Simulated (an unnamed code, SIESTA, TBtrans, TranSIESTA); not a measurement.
# Pt(111) with the stacking steps - + + -: electron transport

A study of how the conductance of Pt(111) with the stacking steps - + + - changes with the level of theory. The current runs along the third cell vector; the first and last atoms are layers of the leads.

Calculated with SIESTA 5.4.2, TranSIESTA 5.4.2, TBtrans 5.4.2 and the unnamed code; PBE, numerical atomic orbitals (DZP), PseudoDojo norm-conserving files converted to PSML; other levels are named step by step, in the first sound run; inputs show where later runs differ.

## (1) The structure

The cell holds 16 atoms: 16 Pt. Cell: a = 2.807 Å, b = 2.807 Å, c = 36.673 Å, α = 90.0°, β = 90.0°, γ = 60.0°. Regions: left electrode layer, 3 atoms (3 Pt); scattering region, 10 atoms (10 Pt); right electrode layer, 3 atoms (3 Pt). The structure's axis is c.

As a file:

```xyz
16
Lattice="2.8072 0.0000 0.0000 1.4036 2.4311 0.0000 0.0000 0.0000 36.6733" Properties=species:S:1:pos:R:3 pbc="T T T"
Pt    0.0000    0.0000    1.1460
Pt    1.4036    0.8104    3.4381
Pt    2.8072    1.6207    5.7302
Pt    0.0000    0.0000    8.0223
Pt    1.4036    0.8104   10.3144
Pt    2.8072    1.6207   12.6064
Pt    1.4036    0.8104   14.8985
Pt    2.8072    1.6207   17.1906
Pt    0.0000    0.0000   19.4827
Pt    2.8072    1.6207   21.7748
Pt    0.0000    0.0000   24.0668
Pt    1.4036    0.8104   26.3589
Pt    2.8072    1.6207   28.6510
Pt    0.0000    0.0000   30.9431
Pt    1.4036    0.8104   33.2352
Pt    2.8072    1.6207   35.5272
```

## (2) The electrode

First the electrode alone: a periodic run of one principal layer, saved for the self-energies. Its Fermi level is the reference for all that follows.

Contents of ELEC.fdf:

```
SystemLabel ELEC
NumberOfAtoms 3
NumberOfSpecies 1
%block ChemicalSpeciesLabel
  1 78 Pt
%endblock ChemicalSpeciesLabel
LatticeConstant 1.0 Ang
%block LatticeVectors
  2.807214 0.000000 0.000000
  1.403607 2.431119 0.000000
  0.000000 0.000000 6.876242
%endblock LatticeVectors
AtomicCoordinatesFormat Ang
%block AtomicCoordinatesAndAtomicSpecies
  0.000000 0.000000 1.146040 1
  1.403607 0.810373 3.438121 1
  2.807214 1.620746 5.730201 1
%endblock AtomicCoordinatesAndAtomicSpecies
XC.Functional GGA
XC.Authors PBE
PAO.BasisSize DZP
PAO.EnergyShift 0.01 Ry
PAO.SplitNorm 0.15
Mesh.Cutoff 300 Ry
ElectronicTemperature 300 K
Spin non-polarized
MaxSCFIterations 200
SCF.MustConverge true
SCF.DM.Tolerance 0.0001
SCF.H.Tolerance 0.001 eV
SCF.Mixer.Method Pulay
SCF.Mixer.Weight 0.05
SCF.Mixer.History 10
WriteMullikenPop 1
%block kgrid.MonkhorstPack
  10 0 0 0.0
  0 10 0 0.0
  0 0 14 0.0
%endblock kgrid.MonkhorstPack
Diag.ParallelOverK true
TS.HS.Save true
TS.DE.Save true
```

Launch:

```
> OMP_NUM_THREADS=1 mpirun -n 4 siesta ELEC.fdf > dzp.lead.out
```

What it wrote:

```text
[set-up: chosen lines alone; mixer, timer, moment and ruler lines and repeats of a warning are left out throughout]
                           *  WELCOME TO SIESTA  *
reinit: Reading from file ELEC.fdf
reinit: System Label: ELEC
Semicore shell(s) with  8 electrons included in the valence for Pt
%block PAO.Basis                 # Define Basis set
# WARNING: This information might be incomplete!
Pt                    5                    # Species label, number of l-shells
 n=5   0   1                         # n, l, Nzeta
   2.496
   1.000
 n=6   0   2                         # n, l, Nzeta
   6.393      4.658
   1.000      1.000
 n=5   1   1                         # n, l, Nzeta
   2.949
   1.000
 n=6   1   1                         # n, l, Nzeta
   6.393
   1.000
 n=5   2   2                         # n, l, Nzeta
   4.859      3.270
   1.000      1.000
%endblock PAO.Basis
siesta: System type = bulk
initatomlists: Number of atoms, orbitals, and projectors:      3    57    96
redata: Spin configuration                          = none
redata: Mesh Cutoff                                 =   300.0000 Ry
redata: Max. number of SCF Iter                     =      200
Total number of electrons:    54.000000
siesta: k-grid: Number of k-points = 760
Attempting to read DM from file... Failed...
InitMesh: MESH = 30 x 30 x 72 = 64800
InitMesh: Mesh cutoff (required, used) =   300.000   303.015 Ry
[...]
iscf     Eharris(eV)        E_KS(eV)     FreeEng(eV)     dDmax    Ef(eV) dHmax(eV)
   scf:    1   -10639.025993   -10650.736372   -10650.747019  1.023445  0.455549  9.499371
   scf:    2   -10653.330022   -10652.052214   -10652.062899  0.077589  0.201280  8.519301
   scf:    3   -10659.811767   -10657.428027   -10657.440196  0.589295 -2.031822  0.131422
   scf:    4   -10657.430746   -10657.431463   -10657.443515  0.017671 -1.957826  0.176178
   scf:    5   -10657.433207   -10657.432494   -10657.444636  0.011340 -2.027985  0.036030
   scf:    6   -10657.432469   -10657.432482   -10657.444622  0.000688 -2.023915  0.042425
   scf:    7   -10657.432508   -10657.432509   -10657.444699  0.002559 -2.039741  0.004994
   scf:    8   -10657.432510   -10657.432509   -10657.444699  0.000017 -2.039779  0.004961
   scf:    9   -10657.432507   -10657.432509   -10657.444700  0.000347 -2.042224  0.000069
mix: Pulay -- inversion failed, > SVD [rank/size] 4 / 8
   scf:   10   -10657.432509   -10657.432509   -10657.444700  0.000005 -2.042193  0.000004
SCF Convergence by DM+H criterion
max |DM_out - DM_in|         :     0.0000048059
max |H_out - H_in|      (eV) :     0.0000035567
SCF cycle converged after 10 iterations
[...]
siesta: E_KS(eV) =           -10657.4325
[...]
Max    0.000008    constrained
[...]
siesta: Final energy (eV):
siesta:  Band Struct. =   -1751.852910
siesta:       Kinetic =    3038.155146
siesta:       Hartree =    1595.820461
siesta:         Edftu =       0.000000
siesta:       Eso     =       0.000000
siesta:    Ext. field =       0.000000
siesta:         Exch. =   -1821.012935
siesta:         Corr. =    -117.728332
siesta:     Bulk bias =       0.000000
siesta:   Exch.-corr. =   -1938.741267
siesta:  Ion-electron =   -6591.899805
siesta:       Ion-ion =   -6760.767043
siesta:       Ekinion =       0.000000
siesta: D3 dispersion =       0.000000
siesta:         Total =  -10657.432509
siesta:         Fermi =      -2.042193
[...]
WARNING: BASIS_ENTHALPY and BASIS_HARRIS_ENTHALPY files are deprecated. They will be removed in future releases.
[...]
Mulliken Atomic Populations:
Atom #   charge [q] valence [e]  Species
     1     0.000000   18.000000  Pt
     2    -0.000000   18.000000  Pt
     3     0.000000   18.000000  Pt
--------------------
 Total     0.000000
[...]
Job completed
Job completed
```

Elapsed: 7.8 s, on 4 MPI ranks of Arm Neoverse V2, shared host; peak memory 0.65 GiB.

This step gave:

| Item | Value |
| --- | --- |
| free energy | -10657.4447 eV |
| Fermi energy | -2.042 eV |
| orbitals | 57 |
| largest coupling past the next principal layer | 0 eV |

SIESTA lists orbital radii in bohr. The longest on the lead's atoms, 6.39 bohr, is 3.38 Å, so two such orbitals overlap up to 6.77 Å; the nearest atoms of layers two apart are 9.31 Å apart. The projectors of the pseudopotentials let the Hamiltonian reach a little farther than the overlap.

The open system couples each principal layer to its neighbours alone. The stored Hamiltonian has no element past the next layer.

## (3) The junction at zero bias, case PBE, DZP

This step: PBE, numerical atomic orbitals (DZP), PseudoDojo norm-conserving files converted to PSML; open system by non-equilibrium Green functions (TranSIESTA 5.4.2).

Now the junction itself. A periodic cycle gives a start, then the density is found from Green functions with open boundaries, summed on a complex contour that starts below the deepest valence shell.

Contents of DEV.fdf:

```
SystemLabel DEV
NumberOfAtoms 16
NumberOfSpecies 1
%block ChemicalSpeciesLabel
  1 78 Pt
%endblock ChemicalSpeciesLabel
LatticeConstant 1.0 Ang
%block LatticeVectors
  2.807214 0.000000 0.000000
  1.403607 2.431119 0.000000
  0.000000 0.000000 36.673289
%endblock LatticeVectors
AtomicCoordinatesFormat Ang
%block AtomicCoordinatesAndAtomicSpecies
  0.000000 0.000000 1.146040 1
  1.403607 0.810373 3.438121 1
  2.807214 1.620746 5.730201 1
  0.000000 0.000000 8.022282 1
  1.403607 0.810373 10.314363 1
  2.807214 1.620746 12.606443 1
  1.403607 0.810373 14.898524 1
  2.807214 1.620746 17.190604 1
  0.000000 0.000000 19.482685 1
  2.807214 1.620746 21.774765 1
  0.000000 0.000000 24.066846 1
  1.403607 0.810373 26.358927 1
  2.807214 1.620746 28.651007 1
  0.000000 0.000000 30.943088 1
  1.403607 0.810373 33.235168 1
  2.807214 1.620746 35.527249 1
%endblock AtomicCoordinatesAndAtomicSpecies
XC.Functional GGA
XC.Authors PBE
PAO.BasisSize DZP
PAO.EnergyShift 0.01 Ry
PAO.SplitNorm 0.15
Mesh.Cutoff 300 Ry
ElectronicTemperature 300 K
Spin non-polarized
MaxSCFIterations 200
SCF.MustConverge true
SCF.DM.Tolerance 0.002
SCF.H.Tolerance 0.03 eV
TS.SCF.DM.Tolerance 0.0001
TS.SCF.H.Tolerance 2.205e-04 Ry
SCF.Mixer.Method Pulay
SCF.Mixer.Weight 0.05
SCF.Mixer.History 10
WriteMullikenPop 1
%block kgrid.MonkhorstPack
  10 0 0 0.0
  0 10 0 0.0
  0 0 2 0.0
%endblock kgrid.MonkhorstPack
%block TS.Elecs
  Left
  Right
%endblock TS.Elecs
%block TS.Elec.Left
  HS ELEC.TSHS
  DM-init bulk
  chemical-potential Left
  semi-inf-direction -A3
  electrode-position 1
  bulk true
  Eta 0.0001 eV
  Out-of-core true
  tbt.Out-of-core false
%endblock TS.Elec.Left
%block TS.Elec.Right
  HS ELEC.TSHS
  DM-init bulk
  chemical-potential Right
  semi-inf-direction +A3
  electrode-position end -1
  bulk true
  Eta 0.0001 eV
  Out-of-core true
  tbt.Out-of-core false
%endblock TS.Elec.Right
%block TS.ChemPots
  Left
  Right
%endblock TS.ChemPots
%block TS.ChemPot.Left
  mu V/2
  contour.eq
    begin
      C-Left
      T-Left
    end
%endblock TS.ChemPot.Left
%block TS.Contour.C-Left
  part circle
  from -120.0 eV + V/2 to -10 kT + V/2
  points 40
  method g-legendre
%endblock TS.Contour.C-Left
%block TS.Contour.T-Left
  part tail
  from prev to inf
  points 10
  method g-fermi
%endblock TS.Contour.T-Left
%block TS.ChemPot.Right
  mu -V/2
  contour.eq
    begin
      C-Right
      T-Right
    end
%endblock TS.ChemPot.Right
%block TS.Contour.C-Right
  part circle
  from -120.0 eV - V/2 to -10 kT - V/2
  points 40
  method g-legendre
%endblock TS.Contour.C-Right
%block TS.Contour.T-Right
  part tail
  from prev to inf
  points 10
  method g-fermi
%endblock TS.Contour.T-Right
TS.Elecs.Neglect.Principal true
TS.Contours.Eq.Pole 2.5 eV
%block TS.Contours.nEq
  neq
%endblock TS.Contours.nEq
%block TS.Contour.nEq.neq
  part line
  from -|V|/2 - 5 kT to |V|/2 + 5 kT
  delta 0.02 eV
  method mid-rule
%endblock TS.Contour.nEq.neq
Diag.ParallelOverK true
SaveElectrostaticPotential true
DM.UseSaveDM true
SolutionMethod transiesta
TS.Voltage 0 eV
TS.SCF.dQ.Converge false
TS.Contours.nEq.Eta 0.005 eV
```

Launch:

```
> OMP_NUM_THREADS=1 mpirun -n 4 siesta DEV.fdf > dzp.scf0.out
```

What it wrote:

```text
[set-up: chosen lines alone; mixer, timer, moment and ruler lines and repeats of a warning are left out throughout]
                           *  WELCOME TO SIESTA  *
reinit: Reading from file DEV.fdf
reinit: System Label: DEV
Semicore shell(s) with  8 electrons included in the valence for Pt
# WARNING: This information might be incomplete!
siesta: System type = bulk
initatomlists: Number of atoms, orbitals, and projectors:     16   304   512
redata: Spin configuration                          = none
redata: Mesh Cutoff                                 =   300.0000 Ry
redata: Max. number of SCF Iter                     =      200
Total number of electrons:   288.000000
siesta: k-grid: Number of k-points = 116
Electrode: Left has very few k-points in the semi-infinite direction, at least 20 is recommended.
ts: Voltage                                         =    0.0000 Volts
ts: Electronic temperature                          =  300.000000 K
ts: Solution method                                 =    BTD
ts:           >> Electrodes <<
ts: >> Left
ts:   Semi-infinite direction for electrode         = negative wrt. E3
ts:   Chemical shift                                =    0.000000 eV
ts:   Electronic temperature                        =  300.000000 K
ts:   Bulk H, S in electrode region                 =    T
ts: >> Right
ts:   Semi-infinite direction for electrode         = positive wrt. E3
ts:   Chemical shift                                =    0.000000 eV
ts:   Electronic temperature                        =  300.000000 K
ts:   Bulk H, S in electrode region                 =    T
ts:            >> Residual contour <<
ts:    Number of poles                              =   16
ts:          >> Equilibrium contour <<
 Left principal cell is perfect!
 Right principal cell is perfect!
Attempting to read DM, EDM from TSDE file... Failed...
Attempting to read DM from file... Failed...
transiesta: Initialization run using siesta
InitMesh: MESH = 30 x 30 x 384 = 345600
InitMesh: Mesh cutoff (required, used) =   300.000   303.015 Ry
[...]
iscf     Eharris(eV)        E_KS(eV)     FreeEng(eV)     dDmax    Ef(eV) dHmax(eV)
   scf:    1   -56741.444949   -56803.802612   -56803.864337  1.024754  0.454968 12.032209
   scf:    2   -56570.914142   -56730.238110   -56730.300344  0.168673  0.178274186.352652
   scf:    3   -56399.017449   -56583.351279   -56583.412748  0.066414  0.263577306.941690
   scf:    4   -56819.836785   -56746.147649   -56746.212396  0.151438  0.071412150.572428
   scf:    5   -56862.917006   -56835.600577   -56835.669753  0.495848 -2.803135 24.190089
   scf:    6   -56838.758372   -56838.177634   -56838.244707  0.081041 -3.342093 10.309200
   scf:    7   -56837.200802   -56838.415282   -56838.483547  0.029376 -3.219562 11.754503
   scf:    8   -56839.316614   -56839.236701   -56839.305057  0.007943 -3.210292  5.299810
   scf:    9   -56839.359804   -56839.398666   -56839.467371  0.006231 -3.196735  1.907817
   scf:   10   -56839.393637   -56839.396825   -56839.465556  0.000611 -3.199136  2.131010
   scf:   11   -56839.402217   -56839.400631   -56839.469505  0.002157 -3.200646  1.990999
   scf:   12   -56839.411390   -56839.407090   -56839.476063  0.000998 -3.215978  1.119309
   scf:   13   -56839.401036   -56839.404702   -56839.473688  0.003877 -3.252582  1.073265
   scf:   14   -56839.411433   -56839.409096   -56839.478443  0.004254 -3.248139  0.946397
   scf:   15   -56839.411310   -56839.411450   -56839.481189  0.002686 -3.294119  0.033851
   scf:   16   -56839.411506   -56839.411486   -56839.481215  0.000318 -3.290883  0.053817
   scf:   17   -56839.411498   -56839.411493   -56839.481229  0.000104 -3.291046  0.040312
   scf:   18   -56839.411467   -56839.411485   -56839.481249  0.000407 -3.291712  0.045875
   scf:   19   -56839.411446   -56839.411473   -56839.481247  0.000100 -3.292523  0.027452
SCF Convergence by DM+H criterion
max |DM_out - DM_in|         :     0.0000997320
max |H_out - H_in|      (eV) :     0.0274520710
SCF cycle converged after 19 iterations
[...]
*  WELCOME TO TRANSIESTA  *
[...]
transiesta: Initializing bulk DM in electrodes.
[...]
transiesta: Charge distribution, target =    288.00000
Total charge                  [Q]  :    287.99952
Device                        [D]  :    179.52368
Left                          [E1] :    53.52241
Left                 / device [C1] :     0.47749
Right                         [E2] :    53.52241
Right                / device [C2] :     0.47594
Other                         [O]  :      0.47759
Excess charge                [dQ]  : -4.83149E-04
ts-q:         D        E1        C1        E2        C2         dQ
ts-q:   179.314    53.522     0.484    53.522     0.491 -0.189E+00
[...]
iscf     Eharris(eV)        E_KS(eV)     FreeEng(eV)     dDmax    Ef(eV) dHmax(eV)
ts-scf:    1   -64196.240312   -64200.102965   -64200.102965  0.012312 -3.292523 18.324180
ts-q:   185.472    53.522     0.675    53.522     0.349  0.602E+01
ts-scf:    2   -62170.292879   -63875.019627   -63875.019627  0.381759 -3.292523341.026924
[... further lines left out ...]
ts-q:   179.525    53.522     0.477    53.522     0.477  0.218E-02
ts-scf:    9   -64201.163351   -64201.182943   -64201.182943  0.000346 -3.292523  0.145703
ts-q:   179.528    53.522     0.478    53.522     0.477  0.509E-02
ts-scf:   10   -64201.208667   -64201.194276   -64201.194276  0.000178 -3.292523  0.356857
ts-q:   179.503    53.522     0.477    53.522     0.477 -0.205E-01
ts-scf:   11   -64201.063374   -64201.157163   -64201.157163  0.001349 -3.292523  1.426922
ts-q:   179.564    53.522     0.480    53.522     0.478  0.435E-01
ts-scf:   12   -64201.479079   -64201.343704   -64201.343704  0.002731 -3.292523  2.863613
ts-q:   179.523    53.522     0.478    53.522     0.478  0.135E-02
ts-scf:   13   -64201.113786   -64201.266771   -64201.266771  0.001973 -3.292523  0.013661
ts-q:   179.523    53.522     0.479    53.522     0.478  0.136E-02
ts-scf:   14   -64201.281476   -64201.274112   -64201.274112  0.000079 -3.292523  0.014913
ts-q:   179.523    53.522     0.478    53.522     0.477  0.115E-02
ts-scf:   15   -64201.229601   -64201.251992   -64201.251992  0.000277 -3.292523  0.019848
ts-q:   179.523    53.522     0.478    53.522     0.478  0.124E-02
ts-scf:   16   -64201.307553   -64201.279719   -64201.279719  0.000310 -3.292523  0.018403
ts-q:   179.523    53.522     0.478    53.522     0.477  0.111E-02
ts-scf:   17   -64201.253449   -64201.266669   -64201.266669  0.000224 -3.292523  0.004188
ts-q:   179.523    53.522     0.478    53.522     0.477  0.946E-03
ts-scf:   18   -64201.275258   -64201.271065   -64201.271065  0.000102 -3.292523  0.004595
ts-q:   179.523    53.522     0.478    53.522     0.477  0.945E-03
ts-scf:   19   -64201.267750   -64201.269408   -64201.269408  0.000022 -3.292523  0.004056
ts-q:   179.523    53.522     0.478    53.522     0.477  0.937E-03
ts-scf:   20   -64201.260780   -64201.265099   -64201.265099  0.000044 -3.292523  0.002246
SCF Convergence by DM+H criterion
max |DM_out - DM_in|         :     0.0000437638
max |H_out - H_in|      (eV) :     0.0022461593
     Q(TS) - Q(dev)          :     0.0009367050
SCF cycle converged after 20 iterations
[...]
siesta: E_KS(eV) =           -56839.4437
[...]
Max    0.263245    constrained
[...]
Max    0.181985    constrained
[...]
transiesta: Charge distribution, target =    288.00000
Total charge                  [Q]  :    288.00094
Device                        [D]  :    179.52294
Left                          [E1] :    53.52241
Left                 / device [C1] :     0.47815
Right                         [E2] :    53.52241
Right                / device [C2] :     0.47744
Other                         [O]  :      0.47759
Excess charge                [dQ]  :  9.36705E-04
[...]
siesta: Final energy (eV):
siesta:  Band Struct. =   -9702.953947
siesta:       Kinetic =   16204.903311
siesta:       Hartree =    8151.587817
siesta:         Edftu =       0.000000
siesta:       Eso     =       0.000000
siesta:    Ext. field =       0.000000
siesta:         Exch. =   -9712.265248
siesta:         Corr. =    -627.888609
siesta:     Bulk bias =       0.000000
siesta:   Exch.-corr. =  -10340.153857
siesta:  Ion-electron =  -34798.782754
siesta:       Ion-ion =  -36056.998169
siesta:       Ekinion =       0.000000
siesta: D3 dispersion =       0.000000
siesta:         Total =  -56839.443652
ts:         E-dN  =       0.000000
ts:     Band Stru =   -6065.225003
ts:       Kinetic =   10135.672728
ts:      Ion-elec =  -36091.373619
ts:         Total =  -64201.265099
siesta:         Fermi =      -3.292523
siesta: Atomic forces (eV/Ang):
siesta:      1   -0.000000   -0.000000    0.000258
siesta:      2    0.000000    0.000000    0.003908
siesta:      3   -0.000006   -0.000003    0.263245
siesta:      4   -0.000002   -0.000001   -0.007561
siesta:      5   -0.000003   -0.000002   -0.149589
siesta:      6    0.000008    0.000005   -0.150926
siesta:      7   -0.000007   -0.000005    0.181985
siesta:      8   -0.000000    0.000000    0.000031
siesta:      9    0.000007    0.000004   -0.181867
siesta:     10   -0.000008   -0.000005    0.151036
siesta:     11    0.000003    0.000002    0.149272
siesta:     12    0.000003    0.000002   -0.019444
siesta:     13    0.000001    0.000000    0.003666
siesta:     14    0.000004    0.000002   -0.237571
siesta:     15   -0.000000    0.000000   -0.006075
siesta:     16    0.000000    0.000000   -0.000362
siesta: ----------------------------------------
siesta:    Tot   -0.000000    0.000000    0.000005
[...]
WARNING: BASIS_ENTHALPY and BASIS_HARRIS_ENTHALPY files are deprecated. They will be removed in future releases.
[...]
Mulliken Atomic Populations:
Atom #   charge [q] valence [e]  Species
     1     0.000000   18.000000  Pt
     2     0.000007   17.999993  Pt
     3    -0.000288   18.000288  Pt
     4    -0.000050   18.000050  Pt
     5     0.005881   17.994119  Pt
     6    -0.005770   18.005770  Pt
     7    -0.006049   18.006049  Pt
     8     0.011678   17.988322  Pt
     9    -0.006050   18.006050  Pt
    10    -0.005755   18.005755  Pt
    11     0.005861   17.994139  Pt
    12    -0.000278   18.000278  Pt
    13    -0.000203   18.000203  Pt
    14     0.000080   17.999920  Pt
    15    -0.000001   18.000001  Pt
    16     0.000000   18.000000  Pt
--------------------
 Total    -0.000937
[...]
Job completed
Job completed
```

Wall time 2.4 min (4 MPI ranks); peak memory 0.91 GiB.

Numbers from this step:

```
orbitals                         : 304
excess charge of the open region : 9.37e-4 e
```

The open region is not held to a fixed charge; it ends 9.4e-4 electron over neutrality, which is small.

[end of part 1 of 4]

[Logs are printed without paths, hosts, clocks, repeated set-up lines and the standing remarks that a program may print on its own settings, such as how far it seeks lower states.]

[Hosts, paths, dates, database ids (printed as entryN), source tags and the programs' standing remarks are cut or masked in the printed files.]

[The hand estimate by Mott's formula is printed only where it lies within 25 % of the full integral.]
